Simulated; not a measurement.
# CsNa (built on the sites of a database entry of LiAg): cost and accuracy of phonon frequencies, part 3 of 4

Which level is worth its cost for the vibrations of CsNa (built on the sites of a database entry of LiAg)?

DFT PBEsol, scalar-relativistic, plane waves, PAW (the session's first sound run).

So far, highest frequency on the path or at a solved wavevector (cm⁻¹): step 5 (phonons at this level, spin none, level PBEsol, PAW) 79.9; step 7 (phonons at this level, spin none, level LDA, PAW) 85.6.

The structure was built from a prototype and need not be the compound's stable phase.

**9. Phonons at this level, spin none, level PBE, PAW**

Level of this step: DFT PBE, scalar-relativistic, plane waves, PAW.

Phonons at this level's own cell.

File input.yaml:

```yaml
crystal:
  lattice:
    - [5.2007554403, 0.0, 0.0]
    - [0.0, 5.2007554403, 0.0]
    - [0.0, 0.0, 5.2007554403]
  atoms:
    - { symbol: Cs, position: [0.0, 0.0, 0.0] }
    - { symbol: Na, position: [0.5, 0.5, 0.5] }
kpoints:
  mp_grid: { grid: [8, 8, 8] }
hamiltonian:
  xc: pbe
scf:
  occupations: { method: methfessel_paxton, width: 0.2 }
output:
  eigenvalues: true
phonons:
  method: dfpt
  qmesh: [2, 2, 2]
  temperatures: { t_max: 1000, t_step: 50 }
  qpath:
    path:
      - [[0.0, 0.0, 0.0], [0.0, 0.5, 0.0], [0.5, 0.5, 0.0], [0.0, 0.0, 0.0], [0.5, 0.5, 0.5], [0.0, 0.5, 0.0]]
      - [[0.5, 0.5, 0.5], [0.5, 0.5, 0.0]]
    npoints: 10
```

Command:

```sh
> dft run input.yaml --threads 8 --pin off --max-ram 14336MiB --backend cpu --events-out ev --progress --plain --runs-dir out
```

Numbers of over 12 decimals in the logs are rounded to 6 here.

Output:

```text
[...]
Crystal: 2 atoms, lattice volume = 140.669 Å³
Basis set: ecut = 420 eV, 2777 PW (Γ), exchange–correlation on 72×72×72 points (8 copies of the dense FFT grid, shifted against one another)
Bands: 13, of which v1, the nominal top of the filled ones, is band 9 counted from 1 (8 counted from 0)
Symmetry: 48 space group operations
k-points: 35 of 512
[...]
Γ frequencies (cm⁻¹): 0.00 0.00 0.00 75.55 75.55 75.55
--- Phonons (arbitrary-q DFPT): 4 irreducible q on the 2×2×2 mesh ---
[...]
interpolated dispersion: 62 rows × 6 modes
[...]
zero-point energy: 0.016782 eV/cell   skipped modes (ω ≤ 0): 3   left out of the sums: 2.89e-4 of the cell's modes: C_V's classical limit lies that fraction below 3 k_B per atom; for a crystal, a wire or a layer, F and S can be off by more, and a phonons.interpolated_qmesh denser along its periods is the remedy for the sampling
[key lines of the parts left out:]
SCF converged after 10 iterations
Free energy (F): -7157.139333 eV
Fermi energy:    2.204996 eV
```

It took 22 s on 8 threads of Arm Neoverse V2, shared host; peak memory 1 GiB.

The highest optical mode at the zone centre (no LO-TO term) is 75.5 cm⁻¹, -4.3 cm⁻¹ against the base run, at a volume +6.4 % from the base. Acoustic zeros apart, the lowest mode solved is real, 8.5 cm⁻¹.

**10. Relaxation at the next level, spin none, level PBE+D4, PAW**

PBE is the common GGA; it tends to give cells a little large. A dispersion correction is added, which pulls weakly bound parts together and so changes the cell and the soft modes. The cell is relaxed at this level first, starting from the base cell; the level goes from PBEsol, PAW to PBE+D4, PAW. More than one thing changes, so a shift can't be laid on one alone.

This step: DFT PBE+D4, scalar-relativistic, plane waves, PAW.

File input.yaml:

```yaml
crystal:
  lattice:
    - [5.0949359992, 0.0, 0.0]
    - [0.0, 5.0949359992, 0.0]
    - [0.0, 0.0, 5.0949359992]
  atoms:
    - { symbol: Cs, position: [0.0, 0.0, 0.0] }
    - { symbol: Na, position: [0.5, 0.5, 0.5] }
kpoints:
  mp_grid: { grid: [8, 8, 8] }
hamiltonian:
  xc: pbe
  dispersion: d4
scf:
  occupations: { method: methfessel_paxton, width: 0.2 }
output:
  forces: true
  stress: true
  eigenvalues: true
relax:
  adjacent_minimum: "off"
  f_tol: 0.001
  max_steps: 60
  cell: { stress_tol: 0.01 }
```

Output:

```text
[...]
Crystal: 2 atoms, lattice volume = 132.256 Å³
Basis set: ecut = 420 eV, 2553 PW (Γ), exchange–correlation on 72×72×72 points (8 copies of the dense FFT grid, shifted against one another)
Bands: 13, of which v1, the nominal top of the filled ones, is band 9 counted from 1 (8 counted from 0)
Symmetry: 48 space group operations
[...]
k-points: 35 of 512
[...]
k-point 34: bands = [... 5 lower, -7.9708, -7.9708, -7.9708, 2.9896, 2.9896, 2.9896, 3.9099, 5.6083]
--- Relaxed structure (4 steps of the walk, 4 accepted, 1 SCFs on fresh bases) ---
[...]
cell:  # Å, volume = 137.9241 Å³
    - [5.166701, 0, 0]
    - [0, 5.166701, 0.0]
    - [0, 0, 5.166701]
  atoms:
    - { symbol: Cs, position: [0, 0, 0] }
    - { symbol: Na, position: [0.5, 0.5, 0.5] }
[key lines of the parts left out:]
SCF converged after 9 iterations
Free energy (F): -7157.199964 eV
Fermi energy:    2.291641 eV
P = ⅓ Tr σ = -0.0001 GPa (-0.001 kbar)
```

It took 2.7 s on 8 threads; peak memory 0.51 GiB.

Step by step:

```
step  energy less that of the first step (eV)  largest force component (eV/Å)  pressure (GPa)  volume (Å³)
   1                                   0.0000                          0.0000            0.16       132.26
   2                                  -0.0006                          0.0000            0.14       132.92
   3                                  -0.0027                          0.0000            0.01       137.69
   4                                  -0.0027                          0.0000            0.00       137.92
  5*                                  -0.0027                          0.0000            0.00       137.92
```

Relaxation steps marked * repeat the geometry before them on a plane-wave basis chosen anew for their cell, so energy and pressure can jump there.

Forces are held to the 48 operations that the run works with; a distortion that breaks them can't arise in this run.

```
conventional cell, symmetrised  before  after  change
                         a (Å)   5.095  5.167  +1.4 %
                         b (Å)   5.095  5.167  +1.4 %
                         c (Å)   5.095  5.167  +1.4 %
              volume (Å³/atom)   66.13  68.96  +4.3 %
```

Final coordinates:

```cif
data_structure
_symmetry_space_group_name_H-M 'P 1'
_symmetry_Int_Tables_number 1
_cell_length_a 5.1667
_cell_length_b 5.1667
_cell_length_c 5.1667
_cell_angle_alpha 90.000
_cell_angle_beta 90.000
_cell_angle_gamma 90.000
_cell_volume 137.92
loop_
_atom_site_label
_atom_site_type_symbol
_atom_site_fract_x
_atom_site_fract_y
_atom_site_fract_z
_atom_site_occupancy
Cs1 Cs 0.00000 0.00000 0.00000 1
Na2 Na 0.50000 0.50000 0.50000 1
```

The volume is 68.96 Å³/atom, +4.3 % against the base level.

**11. Phonons at this level, spin none, level PBE+D4, PAW**

Phonons at this level's own cell.

input.yaml, the sections that differ from step 10:

```yaml
crystal:
  lattice:
    - [5.1667011918, 0.0, 0.0]
    - [0.0, 5.1667011918, 0.0]
    - [0.0, 0.0, 5.1667011918]
  atoms:
    - { symbol: Cs, position: [0.0, 0.0, 0.0] }
    - { symbol: Na, position: [0.5, 0.5, 0.5] }
output:
  eigenvalues: true
phonons:
  method: dfpt
  qmesh: [2, 2, 2]
  temperatures: { t_max: 1000, t_step: 50 }
  qpath:
    path:
      - [[0.0, 0.0, 0.0], [0.0, 0.5, 0.0], [0.5, 0.5, 0.0], [0.0, 0.0, 0.0], [0.5, 0.5, 0.5], [0.0, 0.5, 0.0]]
      - [[0.5, 0.5, 0.5], [0.5, 0.5, 0.0]]
    npoints: 10
# kpoints, hamiltonian, scf: as in step 10
# relax: removed
```

Output:

```text
[...]
Crystal: 2 atoms, lattice volume = 137.924 Å³
Basis set: ecut = 420 eV, 2721 PW (Γ), exchange–correlation on 72×72×72 points (8 copies of the dense FFT grid, shifted against one another)
Bands: 13, of which v1, the nominal top of the filled ones, is band 9 counted from 1 (8 counted from 0)
Symmetry: 48 space group operations
k-points: 35 of 512
[...]
ASR residual per site (eV/Å²): 4.71e-6 2.15e-5
  Γ frequencies (cm⁻¹): 0.00 0.00 0.00 77.60 77.60 77.60
--- Phonons (arbitrary-q DFPT): 4 irreducible q on the 2×2×2 mesh ---
[...]
interpolated dispersion: 62 rows × 6 modes
[...]
[key lines of the parts left out:]
SCF converged after 10 iterations
Free energy (F): -7157.199964 eV
Fermi energy:    2.291640 eV
```

Elapsed: 22 s, on 8 threads; peak memory 0.99 GiB; 2.6 min of CPU time.

The highest optical mode at the zone centre (no LO-TO term) is 77.6 cm⁻¹, -2.3 cm⁻¹ against the base run, at a volume +4.3 % from the base. Acoustic zeros apart, the lowest mode solved is real, 8.0 cm⁻¹.

**12. Relaxation at the next level, spin spin-orbit, level PBE+SOC, PAW**

PBE is the common GGA; it tends to give cells a little large. Spin-orbit coupling is switched on, since it can soften modes where heavy elements set the states near the gap or the Fermi level. The cell is relaxed at this level first, starting from the base cell; the level goes from PBEsol, PAW to PBE+SOC, PAW. More than one thing changes, so a shift can't be laid on one alone.

This step: DFT PBE, spin-orbit coupling, plane waves, PAW.

File input.yaml:

```yaml
crystal:
  lattice:
    - [5.0949359992, 0.0, 0.0]
    - [0.0, 5.0949359992, 0.0]
    - [0.0, 0.0, 5.0949359992]
  atoms:
    - { symbol: Cs, position: [0.0, 0.0, 0.0] }
    - { symbol: Na, position: [0.5, 0.5, 0.5] }
kpoints:
  mp_grid: { grid: [8, 8, 8] }
hamiltonian:
  xc: pbe
  pseudopotentials: { kind: paw_fr }
scf:
  occupations: { method: methfessel_paxton, width: 0.2 }
output:
  forces: true
  stress: true
  eigenvalues: true
magnetization:
  noncollinear: true
  spin_orbit: true
relax:
  adjacent_minimum: "off"
  f_tol: 0.001
  max_steps: 60
  cell: { stress_tol: 0.01 }
```

Output:

```text
[...]
non-collinear run that drives no moment, with spin-orbit: no starting moment large enough to seed its density (crystal.atoms[].spin), no starting occupations that ask for one, no magnetisation constraint and no magnetic field, so the semilocal B_xc is pinned to zero
Crystal: 2 atoms, lattice volume = 132.256 Å³
[...]
k-point 34: bands = [... 14 lower, -7.5725, -7.5725, 2.9129, 2.9129, 2.9129, 2.9129, 2.9238, 2.9238, ... 4 higher]
--- Relaxed structure (4 steps of the walk, 4 accepted, 1 SCFs on fresh bases) ---
[...]
cell:  # Å, volume = 140.4848 Å³
    - [5.198481, 0, 0]
    - [0, 5.198481, 0]
    - [0, 0, 5.198481]
  atoms:
    - { symbol: Cs, position: [0, 0, 0] }
    - { symbol: Na, position: [0.5, 0.5, 0.5] }
[key lines of the parts left out:]
SCF converged after 10 iterations
Magnetization: |M| = 0.0000 μB,  M = (+0.0000, +0.0000, +0.0000) μB
Free energy (F): -7161.416810 eV
Fermi energy:    2.209570 eV
P = ⅓ Tr σ = 0.0005 GPa (0.005 kbar)
```

Elapsed: 12 s, on 8 threads; peak memory 1 GiB.

Step by step:

```
step  energy less that of the first step (eV)  largest force component (eV/Å)  pressure (GPa)  volume (Å³)
   1                                   0.0000                          0.0000            0.23       132.26
   2                                  -0.0013                          0.0000            0.20       133.21
   3                                  -0.0056                          0.0000            0.01       140.01
   4                                  -0.0056                          0.0000            0.00       140.48
  5*                                  -0.0056                          0.0000            0.00       140.48
```

Relaxation steps marked * repeat the geometry before them on a plane-wave basis chosen anew for their cell, so energy and pressure can jump there.

Forces are held to the 48 operations that the run works with; a distortion that breaks them can't arise in this run.

```
conventional cell, symmetrised  before  after  change
                         a (Å)   5.095  5.198  +2.0 %
                         b (Å)   5.095  5.198  +2.0 %
                         c (Å)   5.095  5.198  +2.0 %
              volume (Å³/atom)   66.13  70.24  +6.2 %
```

Final coordinates:

```
Cs Na
1.0
     5.19848    0.00000    0.00000
     0.00000    5.19848    0.00000
     0.00000    0.00000    5.19848
Cs Na
1 1
Direct
  0.00000 0.00000 0.00000
  0.50000 0.50000 0.50000
```

The volume is 70.24 Å³/atom, +6.2 % against the base level.

**13. Phonons at this level, spin spin-orbit, level PBE+SOC, PAW**

Phonons at this level's own cell.

input.yaml, the sections that differ from step 12:

```yaml
crystal:
  lattice:
    - [5.1984807985, 0.0, 0.0]
    - [0.0, 5.1984807985, 0.0]
    - [0.0, 0.0, 5.1984807985]
  atoms:
    - { symbol: Cs, position: [0.0, 0.0, 0.0] }
    - { symbol: Na, position: [0.5, 0.5, 0.5] }
output:
  eigenvalues: true
phonons:
  method: dfpt
  qmesh: [2, 2, 2]
  temperatures: { t_max: 1000, t_step: 50 }
  qpath:
    path:
      - [[0.0, 0.0, 0.0], [0.0, 0.5, 0.0], [0.5, 0.5, 0.0], [0.0, 0.0, 0.0], [0.5, 0.5, 0.5], [0.0, 0.5, 0.0]]
      - [[0.5, 0.5, 0.5], [0.5, 0.5, 0.0]]
    npoints: 10
# kpoints, hamiltonian, scf, magnetization: as in step 12
# relax: removed
```

Output:

```text
[...]
Crystal: 2 atoms, lattice volume = 140.485 Å³
Basis set: ecut = 420 eV, 2777 PW (Γ), exchange–correlation on 72×72×72 points (8 copies of the dense FFT grid, shifted against one another)
Bands: 26, of which v1, the nominal top of the filled ones, is band 18 counted from 1 (17 counted from 0)
Symmetry: 48 space group operations + 48 with time reversal
k-points: 35 of 512
[...]
k-point 34: bands = [... 14 lower, -7.5725, -7.5725, 2.9129, 2.9129, 2.9129, 2.9129, 2.9238, 2.9238, ... 4 higher]
[...]
ASR residual: 2.493e-5 → 0.000e0 eV/Å²; symmetrization residual: 6.489e-6 eV/Å²
  ASR residual per site (eV/Å²): 2.68e-6 2.49e-5
  Γ frequencies (cm⁻¹): 0.00 0.00 0.00 75.64 75.64 75.64
--- Phonons (arbitrary-q DFPT): 4 irreducible q on the 2×2×2 mesh ---
[...]
interpolated dispersion: 62 rows × 6 modes
[...]
[key lines of the parts left out:]
SCF converged after 11 iterations
Magnetization: |M| = 0.0000 μB,  M = (+0.0000, +0.0000, +0.0000) μB
Free energy (F): -7161.416810 eV
Fermi energy:    2.209569 eV
```

Elapsed: 1.7 min, on 8 threads; peak memory 2.5 GiB.

Patterns of degenerate modes are one choice out of their space. Modes at Γ, with each element's share of the kinetic energy:

```
mode  frequency (cm⁻¹)  symmetry  Cs %  Na %
   1               0.0  acoustic    85    15
   2               0.0  acoustic    85    15
   3               0.0  acoustic    85    15
   4              75.6       T1u    15    85
   5              75.6       T1u    15    85
   6              75.6       T1u    15    85
```

The highest optical mode at the zone centre (no LO-TO term) is 75.6 cm⁻¹, -4.2 cm⁻¹ against the base run, at a volume +6.2 % from the base. Acoustic zeros apart, the lowest mode solved is real, 8.6 cm⁻¹.

**14. Relaxation at the next level, spin none, level PBE+D3(BJ), PAW**

PBE is the common GGA; it tends to give cells a little large. A dispersion correction is added, which pulls weakly bound parts together and so changes the cell and the soft modes. The cell is relaxed at this level first, starting from the base cell; the level goes from PBEsol, PAW to PBE+D3(BJ), PAW. More than one thing changes, so a shift can't be laid on one alone.

This step: DFT PBE+D3(BJ), scalar-relativistic, plane waves, PAW.

File input.yaml:

```yaml
crystal:
  lattice:
    - [5.0949359992, 0.0, 0.0]
    - [0.0, 5.0949359992, 0.0]
    - [0.0, 0.0, 5.0949359992]
  atoms:
    - { symbol: Cs, position: [0.0, 0.0, 0.0] }
    - { symbol: Na, position: [0.5, 0.5, 0.5] }
kpoints:
  mp_grid: { grid: [8, 8, 8] }
hamiltonian:
  xc: pbe
  dispersion: d3bj
scf:
  occupations: { method: methfessel_paxton, width: 0.2 }
output:
  forces: true
  stress: true
  eigenvalues: true
relax:
  adjacent_minimum: "off"
  f_tol: 0.001
  max_steps: 60
  cell: { stress_tol: 0.01 }
```

Output:

```text
[...]
Crystal: 2 atoms, lattice volume = 132.256 Å³
Basis set: ecut = 420 eV, 2553 PW (Γ), exchange–correlation on 72×72×72 points (8 copies of the dense FFT grid, shifted against one another)
Bands: 13, of which v1, the nominal top of the filled ones, is band 9 counted from 1 (8 counted from 0)
Symmetry: 48 space group operations
[...]
k-points: 35 of 512
[...]
k-point 34: bands = [... 5 lower, -7.6971, -7.6971, -7.6971, 3.2078, 3.2078, 3.2078, 4.2644, 6.0207]
--- Relaxed structure (3 steps of the walk, 3 accepted, 1 SCFs on fresh bases) ---
[...]
cell:  # Å, volume = 130.7140 Å³
    - [5.075055, 0, 0]
    - [0, 5.075055, 0.0]
    - [0, 0.0, 5.075055]
  atoms:
    - { symbol: Cs, position: [0, 0, 0] }
    - { symbol: Na, position: [0.5, 0.5, 0.5] }
[key lines of the parts left out:]
SCF converged after 5 iterations
Free energy (F): -7157.370513 eV
Fermi energy:    2.535890 eV
P = ⅓ Tr σ = 0.0008 GPa (0.008 kbar)
```

Wall time 2.1 s (8 threads); peak memory 0.49 GiB.

The volume is 65.36 Å³/atom, -1.2 % against the base level.

**15. Phonons at this level, spin none, level PBE+D3(BJ), PAW**

Phonons at this level's own cell.

input.yaml, the sections that differ from step 14:

```yaml
crystal:
  lattice:
    - [5.0750549268, 0.0, 0.0]
    - [0.0, 5.0750549268, 0.0]
    - [0.0, 0.0, 5.0750549268]
  atoms:
    - { symbol: Cs, position: [0.0, 0.0, 0.0] }
    - { symbol: Na, position: [0.5, 0.5, 0.5] }
output:
  eigenvalues: true
phonons:
  method: dfpt
  qmesh: [2, 2, 2]
  temperatures: { t_max: 1000, t_step: 50 }
  qpath:
    path:
      - [[0.0, 0.0, 0.0], [0.0, 0.5, 0.0], [0.5, 0.5, 0.0], [0.0, 0.0, 0.0], [0.5, 0.5, 0.5], [0.0, 0.5, 0.0]]
      - [[0.5, 0.5, 0.5], [0.5, 0.5, 0.0]]
    npoints: 10
# kpoints, hamiltonian, scf: as in step 14
# relax: removed
```

Output:

```text
[...]
Crystal: 2 atoms, lattice volume = 130.714 Å³
Basis set: ecut = 420 eV, 2517 PW (Γ), exchange–correlation on 72×72×72 points (8 copies of the dense FFT grid, shifted against one another)
Bands: 13, of which v1, the nominal top of the filled ones, is band 9 counted from 1 (8 counted from 0)
Symmetry: 48 space group operations
k-points: 35 of 512
[...]
ASR residual per site (eV/Å²): 1.31e-6 4.24e-5
  Γ frequencies (cm⁻¹): 0.00 0.00 0.00 83.05 83.05 83.05
--- Phonons (arbitrary-q DFPT): 4 irreducible q on the 2×2×2 mesh ---
[...]
interpolated dispersion: 62 rows × 6 modes
[...]
[key lines of the parts left out:]
SCF converged after 10 iterations
Free energy (F): -7157.370513 eV
Fermi energy:    2.535890 eV
```

It took 20 s on 8 threads; peak memory 0.96 GiB.

The highest optical mode at the zone centre (no LO-TO term) is 83.0 cm⁻¹, +3.2 cm⁻¹ against the base run, at a volume -1.2 % from the base. Acoustic zeros apart, the lowest mode solved is real, 2.6 cm⁻¹.

[end of part 3 of 4]

[Logs are printed without paths, hosts, clocks, repeated set-up lines and the standing remarks that a program may print on its own settings, such as how far it seeks lower states.]

[Hosts, paths, dates, database ids (printed as entryN), source tags and the programs' standing remarks are cut or masked in the printed files.]
